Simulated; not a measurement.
## Ionisation potential and electron affinity of PtSSe/PtSSe (1T bilayer)

How far do hybrids and GW move each band edge of PtSSe/PtSSe (1T bilayer) on an absolute scale?

Method: density functionals and G0W0, plane waves, PAW, Coulomb interaction cut off across the vacuum.

## 1. The starting structure

The cell holds 6 atoms: 2 Pt, 2 S and 2 Se. Cell: a = 3.594 Å, b = 3.594 Å, c = 38.100 Å, α = 90.0°, β = 90.0°, γ = 120.0°. Regions: layer 1 (PtSSe), 3 atoms (1 Pt, 1 S and 1 Se); layer 2 (PtSSe), 3 atoms (1 Pt, 1 S and 1 Se). Vacuum lies along c.

The structure was relaxed with PBEsol-D3(BJ). In the band run's own cell and settings the largest force is 0.11 eV/Å. The runs that relaxed it are not among those shown. Spin-orbit coupling is left out unless a step names it. The Coulomb interaction is cut off across the vacuum.

## 2. PBEsol, 6×6×1 mesh

Levels along a band path, at the cheap level, show where the edges lie and whether the meshes to come will hold them.

This step: DFT, PBEsol, plane waves, PAW; PAW set soft_1.

The input, input.yaml:

```yaml
crystal:
  lattice:
    - [3.5939179393, 0.0, 0.0]
    - [-1.7969589697, 3.1124242346, 0.0]
    - [0.0, 0.0, 38.1]
  atoms:
    - { symbol: Pt, position: [0.0, 0.0, 0.4376916655] }
    - { symbol: S, position: [0.3333333333, 0.6666666667, 0.469094015] }
    - { symbol: Se, position: [0.6666666667, 0.3333333333, 0.4024793066] }
    - { symbol: Pt, position: [0.6666666667, 0.3333333333, 0.5623057712] }
    - { symbol: S, position: [0.0, 0.0, 0.5311928772] }
    - { symbol: Se, position: [0.3333333333, 0.6666666667, 0.5975206934] }
  periodic: [true, true, false]
kpoints:
  mp_grid: { grid: [6, 6, 1] }
  band_path:
    path:
      - [0, 0, 0]
      - [0.5, 0, 0]
      - [0.3333333333333, 0.3333333333333, 0]
      - [0, 0, 0]
    npoints: 10
hamiltonian:
  xc: pbesol
  pseudopotentials: { kind: paw, paw: { folder: soft_1 }, xc_functional: pbe }
scf:
  occupations: { method: fermi_dirac, width: 0.02 }
  n_extra_bands: 6
output:
  eigenvalues: true
  forces: true
  stress: true
  write_density: true
  write_potential: true
  elf: true
  volumetric_format: npy
```

Run with:

```
$ dft run input.yaml --threads 8 --pin off --max-ram 17510MiB --backend cpu --events-out ev --progress --plain --runs-dir out
```

Numbers of over 12 decimals in the logs are rounded to 6 here.

The program printed:

```text
scf.n_extra_bands = 6 over 40 filled bands (N_el = 80.0): the run solves 46 bands
Engine: dft, aarch64-unknown-linux-gnu
Pseudopotentials: kind: paw
Pseudopotential: Pt, paw, valence charge 18, recommended cutoff 420 eV (normal), soft_1/Pt.paw
Pseudopotential: S, paw, valence charge 6, recommended cutoff 420 eV (normal), soft_1/S.paw
Pseudopotential: Se, paw, valence charge 16, recommended cutoff 420 eV (normal), soft_1/Se.paw
Functional definition: PBEsol
  exchange = pbesol_x
  correlation = pbesol_c
Crystal: 6 atoms, lattice volume = 426.179 Å³
Basis set: ecut = 420 eV, 8191 PW (Γ), exchange–correlation on 50×50×512 points (8 copies of the dense FFT grid, shifted against one another)
Bands: 46, of which v1, the nominal top of the filled ones, is band 40 counted from 1 (39 counted from 0)
Symmetry: 6 space group operations
Space group: P3m1 (ITA 156), of the structure as read, at distance tolerance 7.5e-5 Å
k-points: 7 of 36 (time reversal used)
Non-local potential: Pt, projectors of the file, l = 0: 3, l = 1: 2, l = 2: 2, l = 3: 1
Non-local potential: S, projectors of the file, l = 0: 2, l = 1: 2, l = 2: 1
Non-local potential: Se, projectors of the file, l = 0: 2, l = 1: 2, l = 2: 3, l = 3: 1
PAW form: soft (Blöchl's): semilocal exchange-correlation on the pseudo side does not see the compensation charge
PAW frozen core: Pt, regenerated for the run's functional, and the local potential with it (the file was generated under x = pbe(κ = 0.804, μ = 0.219515), c = pbe(β = 0.066725))
PAW frozen core: S, regenerated for the run's functional, and the local potential with it (the file was generated under x = pbe(κ = 0.804, μ = 0.219515), c = pbe(β = 0.066725))
PAW frozen core: Se, regenerated for the run's functional, and the local potential with it (the file was generated under x = pbe(κ = 0.804, μ = 0.219515), c = pbe(β = 0.066725))
PAW one-centre angular grid: Pt, 590 points (default); XC on 64 Gauss nodes
PAW one-centre angular grid: S, 110 points (default); XC on 64 Gauss nodes
PAW one-centre angular grid: Se, 590 points (default); XC on 64 Gauss nodes
Initial density: superposition of atomic densities (neutral atoms: chi_scale 0, normalization atom)
Initial wavefunctions: pseudopotential atomic-orbital guess
Functional: x = pbesol(κ = 0.804, μ = 0.123457), c = pbesol(β = 0.046)
SCF iter   1: F=—  HF=-37393.373631 eV  |F-HF|=—  |Δ(HF+E_count)|=         —  Δρ=4.69e-2  dr2=1.08e1  ethr=3.10e-3  ⟨swp⟩=18.1  Hψ=2242  notcnv=0
preconditioner: auto → Resta (q_TF=auto, 2.064 Å⁻¹)  ε∞=3.0  [insulator: Δε(μ)=1.351 eV  Ē_g=8.474 eV  σ=0.020 eV  W_gap=1.00  n_scr=54 (ndim 8)  ℏωp=11.9 eV  f_vac=0.710  D(μ)=0.00/eV (n_scr^D=0)  ε∞_Penn≈3.0  vacuum switching on, ρ_ref=5.2e-3 e/Å³]
SCF iter   2: F=—  HF=-37391.944722 eV  |F-HF|=—  |Δ(HF+E_count)|=    1.43e0  Δρ=2.27e-2  dr2=3.92e0  ethr=3.10e-3  ⟨swp⟩=4.6  Hψ=1006  notcnv=0  defer=14
SCF iter   3: F=—  HF=-37391.257119 eV  |F-HF|=—  |Δ(HF+E_count)|=   6.88e-1  Δρ=1.00e-2  dr2=3.14e-1  ethr=3.10e-3  ⟨swp⟩=4.4  Hψ=702  notcnv=0  defer=11
SCF iter   4: F=—  HF=-37391.280084 eV  |F-HF|=—  |Δ(HF+E_count)|=   2.30e-2  Δρ=5.49e-3  dr2=9.71e-1  ethr=3.93e-4  ⟨swp⟩=4.9  Hψ=794  notcnv=0  defer=12  recentre
SCF iter   5: F=—  HF=-37391.220425 eV  |F-HF|=—  |Δ(HF+E_count)|=   5.97e-2  Δρ=1.41e-3  dr2=6.55e-2  ethr=3.93e-4  ⟨swp⟩=4.3  Hψ=487  notcnv=0  defer=12
SCF iter   6: F=—  HF=-37391.215525 eV  |F-HF|=—  |Δ(HF+E_count)|=   4.90e-3  Δρ=6.06e-4  dr2=3.08e-3  ethr=8.19e-5  ⟨swp⟩=3.9  Hψ=553  notcnv=0  defer=12
SCF iter   7: F=—  HF=-37391.216441 eV  |F-HF|=—  |Δ(HF+E_count)|=   9.17e-4  Δρ=4.35e-4  dr2=3.18e-3  ethr=3.85e-6  ⟨swp⟩=3.3  Hψ=745  notcnv=0  defer=12
SCF iter   8: F=—  HF=-37391.216177 eV  |F-HF|=—  |Δ(HF+E_count)|=   2.65e-4  Δρ=1.72e-4  dr2=3.56e-4  ethr=3.85e-6  ⟨swp⟩=2.1  Hψ=422  notcnv=0  defer=12
SCF iter   9: F=—  HF=-37391.216169 eV  |F-HF|=—  |Δ(HF+E_count)|=   7.85e-6  Δρ=6.41e-5  dr2=4.59e-5  ethr=4.44e-7  ⟨swp⟩=3.6  Hψ=674  notcnv=0  defer=12
SCF iter  10: F=—  HF=-37391.216439 eV  |F-HF|=—  |Δ(HF+E_count)|=   2.70e-4  Δρ=2.33e-5  dr2=3.01e-6  ethr=5.74e-8  ⟨swp⟩=3.1  Hψ=582  notcnv=0  defer=12
SCF iter  11: F=—  HF=-37391.216440 eV  |F-HF|=—  |Δ(HF+E_count)|=   1.21e-6  Δρ=9.74e-6  dr2=7.37e-7  ethr=3.76e-9  ⟨swp⟩=3.0  Hψ=657  notcnv=0  defer=12
SCF iter  12: F=—  HF=-37391.216440 eV  |F-HF|=—  |Δ(HF+E_count)|=   1.74e-7  Δρ=4.53e-6  dr2=6.67e-7  ethr=9.21e-10  ⟨swp⟩=3.6  Hψ=706  notcnv=0  defer=12
SCF iter  13: F=—  HF=-37391.216440 eV  |F-HF|=—  |Δ(HF+E_count)|=   3.81e-9  Δρ=2.77e-6  dr2=1.97e-7  ethr=8.33e-10  ⟨swp⟩=2.1  Hψ=392  notcnv=0  defer=12
SCF iter  14: F=-37391.216440 eV  HF=-37391.216440 eV  |F-HF|=1.46e-9  |Δ(HF+E_count)|=   3.94e-9  Δρ=9.26e-7  dr2=1.89e-8  ethr=1.25e-10  ⟨swp⟩=27.4  Hψ=3318  notcnv=0
SCF 1 converged in 14 iterations: F = -37391.216440 eV  dr2 = 1.89e-8
[...]
NSCF: frozen V_eff on 31 k-points
WARN: The output density's exchange-correlation potential varies sharply where the density is thin. Do not read a vacuum level from v_tot or v_xc, or from such a field of the output density. On a cell that repeats whose density bears no net charge and no dipole along the vacuum's axis use v_es (v_loc + v_h of the components); under efield.dipole_correction with no amplitude use v_es + v_field, which holds any externa [...]
SCF converged after 14 iterations
Free energy (F): -37391.216440 eV
Harris-Foulkes:  -37391.216440 eV  (|F-HF|=1.46e-9)
Internal energy: -37391.216440 eV  (E = F + TS)
E sigma→0 (E₀):  -37391.216440 eV
Fermi energy:    -4.591880 eV
--- Per-component energies (eV) ---
  E_band       = -2644.809842
  E_kinetic    = 1625.851425
  E_local      = -330838.838401  (includes V_loc(G=0)·N_el)
  E_nonlocal   = -221.986087
  E_hartree    = 164358.715879
  E_xc         = -807.506115
  E_vxc        = -888.096093  (∫ρ·V_xc dr)
  E_paw        = -24049.169651  (= ΣΔE_a)
  E_vpaw       = -1039.164696  (= ΣTr[D̂ρ^β])
  E_aug_tail   = 0.001516  (compensation charges beyond the density's cutoff)
  E_ewald      = 152539.000128
  E_core_change = 2.714865  (= ΣΔE_core)
  E_smearing   = -0.000000  (= −TS)
  E_closure    = -0.000000  (closes the sum)
  Σ components = -37391.216440   (vs F -37391.216440, Δ=0.00e0)
--- Forces (eV/Å), atoms counted from 1 ---
  atom   1  Pt    -0.00000000    -0.00000000    -0.11015405
  atom   2  S     -0.00000000    -0.00000000    -0.03781446
  atom   3  Se     0.00000000     0.00000000    -0.08558655
  atom   4  Pt    -0.00000000    -0.00000000     0.09220694
  atom   5  S     -0.00000000    -0.00000000     0.04359430
  atom   6  Se     0.00000000     0.00000000     0.09776384
  max |Σ_I F_I| component: 1.00e-5 eV/Å
--- 2D stress c σ (N/m, compression-positive) ---
        2.740068      -0.000000       0.000000
        0.000000       2.740068       0.000000
        0.000000       0.000000       0.000000
  P = ½ c Tr σ = 2.7401 N/m
--- Band table (eV; the first three rows and the last of 7) ---
  k-point 0: bands = [... 36 lower, -6.0054, -5.6914, -5.6914, -5.1537, -2.6805, -2.6805, -2.3329, -2.3329, ... 2 higher]
  k-point 1: bands = [... 36 lower, -6.0179, -5.9327, -5.6794, -4.9893, -3.8022, -3.5068, -3.0792, -2.6458, ... 2 higher]
  k-point 2: bands = [... 36 lower, -6.7512, -6.4175, -6.3517, -5.9691, -3.9061, -3.2684, -3.1753, -2.6571, ... 2 higher]
  k-point 6: bands = [... 36 lower, -6.7884, -6.7498, -6.4419, -6.2210, -4.2164, -3.9154, -3.5497, -2.9857, ... 2 higher]
```

It took 7.8 s on 8 threads of Arm Neoverse V1, shared host; peak memory 1.4 GiB; 59 s of CPU time.

Reading the cycles: dr2 is the Hartree energy of the density residual (eV), the measure of convergence; HF is the Harris–Foulkes estimate of the energy, which meets the free energy F at convergence.

Numbers from this step:

| Property | Result |
| --- | --- |
| filled bands | 40 |
| gap | 0.4874 eV |
| valence top at | k = (0.067, 0.067, 0.000) |
| conduction bottom at | k = (0.267, 0.267, 0.000) |
| least direct gap | 1.182 eV |
| cell height | 38.1 Å |
| thickness between outer atoms | 7.431 Å |
| ionisation potential (top face) | 4.831 eV |
| electron affinity (top face) | 4.343 eV |

The gap is indirect, with the least direct gap 0.69 eV higher.

Table of planar mean of the electrostatic potential energy by height above the sheet's middle:

height above the sheet's middle (Å), planar mean of the electrostatic potential energy (eV) and a bar from the least value:
```
    -10.5       -0.1 ##############################
    -10.0       -0.1 ##############################
     -9.5       -0.1 ##############################
     -9.0       -0.1 ##############################
     -8.5       -0.1 ##############################
     -8.0       -0.1 ##############################
     -7.5       -0.1 ##############################
     -7.0       -0.1 ##############################
     -6.5       -0.1 ##############################
     -6.0       -0.1 ##############################
     -5.5       -0.3 #############################
     -5.0       -1.1 ############################
     -4.5       -4.7 ######################
     -4.0       -7.5 ##################
     -3.5       -8.8 ################
     -3.0      -14.4 #######
     -2.5      -18.5 
     -2.0      -17.2 ##
     -1.5      -13.5 ########
     -1.0      -10.9 ############
     -0.5       -4.8 ######################
      0.0       -1.4 ############################
      0.5       -4.5 #######################
      1.0      -10.7 #############
      1.5      -13.5 ########
      2.0      -17.2 ##
      2.5      -18.4 
      3.0      -14.2 #######
      3.5       -8.7 ################
      4.0       -7.4 ##################
      4.5       -4.6 ######################
      5.0       -1.0 ############################
      5.5       -0.2 ##############################
      6.0        0.0 ##############################
      6.5        0.1 ##############################
      7.0        0.1 ##############################
      7.5        0.1 ##############################
      8.0        0.1 ##############################
      8.5        0.1 ##############################
      9.0        0.1 ##############################
      9.5        0.1 ##############################
     10.0        0.1 ##############################
     10.5        0.1 ##############################
```

## 3. HSE06, 6×6×1 mesh

The screened hybrid is the usual rung above semilocal functionals: a quarter of exact exchange, cut off beyond a few ångström.

This step: DFT, HSE06, plane waves, PAW; PAW set soft_1.

The input, input.yaml:

```yaml
crystal:
  lattice:
    - [3.5939179393, 0.0, 0.0]
    - [-1.7969589697, 3.1124242346, 0.0]
    - [0.0, 0.0, 38.1]
  atoms:
    - { symbol: Pt, position: [0.0, 0.0, 0.4376916655] }
    - { symbol: S, position: [0.3333333333, 0.6666666667, 0.469094015] }
    - { symbol: Se, position: [0.6666666667, 0.3333333333, 0.4024793066] }
    - { symbol: Pt, position: [0.6666666667, 0.3333333333, 0.5623057712] }
    - { symbol: S, position: [0.0, 0.0, 0.5311928772] }
    - { symbol: Se, position: [0.3333333333, 0.6666666667, 0.5975206934] }
  periodic: [true, true, false]
kpoints:
  mp_grid: { grid: [6, 6, 1] }
  band_path:
    path:
      - [0.0, 0.0, 0.0]
      - [0.5, 0.0, 0.0]
      - [0.3333333333, 0.3333333333, 0.0]
      - [0.0666666667, 0.0666666667, 0.0]
      - [0.2666666667, 0.2666666667, 0.0]
      - [0.1, 0.1, 0.0]
    npoints: 1
hamiltonian:
  xc: hse06
  pseudopotentials: { kind: paw, paw: { folder: soft_1 } }
scf:
  occupations: { method: fixed }
  n_extra_bands: 6
output:
  eigenvalues: true
```

The program printed:

```text
[...]
davidson cushion auto → on  (no smearing: the cushion is to keep the highest requested band from converging to the state above it; pin scf.eigensolver.cushion to override)
Crystal: 6 atoms, lattice volume = 426.179 Å³
Basis set: ecut = 420 eV, 8191 PW (Γ)
Bands: 46, of which v1, the nominal top of the filled ones, is band 40 counted from 1 (39 counted from 0)
Symmetry: 6 space group operations
[...]
k-points: 7 of 36 (time reversal used)
[...]
iter 1 solved again at ethr=1.38e-2 eV; its pass at ethr=1.00e-1 eV (dr2=1.10e1 eV) is discarded
[...]
SCF iter  11: F=-37793.661458 eV  HF=-37793.661465 eV  |F-HF|=7.67e-6  |Δ(HF+E_count)|=   5.39e-5  Δρ=8.08e-5  dr2=1.72e-5  ethr=3.45e-7  ⟨swp⟩=3.0  Hψ=785  notcnv=0
SCF 1 stopped early in 11 iterations: F = -37793.661458 eV  dr2 = 1.72e-5
[...]
NSCF: frozen V_eff on 6 k-points
hybrid SCF converged: 2 outer / 13 inner (+11 warm-up), last move |dexx| = 5.13e-6 eV, tail = 2.24e-7 eV
Stability not checked: this state was not tested for a lower state beside it, because the functional holds exact exchange (a hybrid, or Hartree-Fock), whose exchange loop this test does not read (fock_operator; see scf.lower_state_search)
Free energy (F): -37802.071067 eV
Frozen-core exchange: fock
[...]
Internal energy: -37802.071067 eV  (E = F + TS)
E sigma→0 (E₀):  -37802.071067 eV
Fermi energy:    -5.405659 eV
[...]
--- Band table (eV; the first three rows and the last of 7) ---
  k-point 0: bands = [... 36 lower, -6.4589, -6.1129, -6.1129, -5.5151, -2.4141, -2.4141, -2.0187, -2.0187, ... 2 higher]
  k-point 1: bands = [... 36 lower, -6.5739, -6.5462, -6.1927, -5.4057, -3.6001, -3.2772, -2.8021, -2.3187, ... 2 higher]
  k-point 2: bands = [... 36 lower, -7.4712, -7.0835, -6.9893, -6.5536, -3.6610, -2.9873, -2.8885, -2.3068, ... 2 higher]
  k-point 6: bands = [... 36 lower, -7.7432, -7.6630, -7.2923, -7.0456, -3.9702, -3.6350, -3.2345, -2.6256, ... 2 higher]
  the weakly bound empty levels are not read free of the cell's end (exact_exchange)
```

Wall time 2.3 min (8 threads); peak memory 7.3 GiB.

Numbers from this step:

```
gap                             : 1.122 eV
valence top at                  : k = (0.067, 0.067, 0.000)
conduction bottom at            : k = (0.267, 0.267, 0.000)
least direct gap                : 1.806 eV
cell height                     : 38.1 Å
thickness between outer atoms   : 7.431 Å
ionisation potential (top face) : 5.258 eV
electron affinity (top face)    : 4.136 eV
exact-exchange fraction         : 0.25
```

The gap stands +0.63 eV against PBEsol.

(Part 1 of 2 ends here.)

[Paths, hosts, dates, memory and timing lines, banners, echoed tables and standing remarks are left out of the program output.]

[Logs are printed without paths, hosts, clocks, repeated set-up lines and the standing remarks that a program may print on its own settings, such as how far it seeks lower states.]

[Runs of the session that timed out or met a known fault of the program may be left out.]

[Cells called generated may have been cut or substituted from an entry of the Crystallography Open Database or the Materials Project.]

[Hosts, paths, dates, database ids (printed as entryN), source tags and the programs' standing remarks are cut or masked in the printed files.]
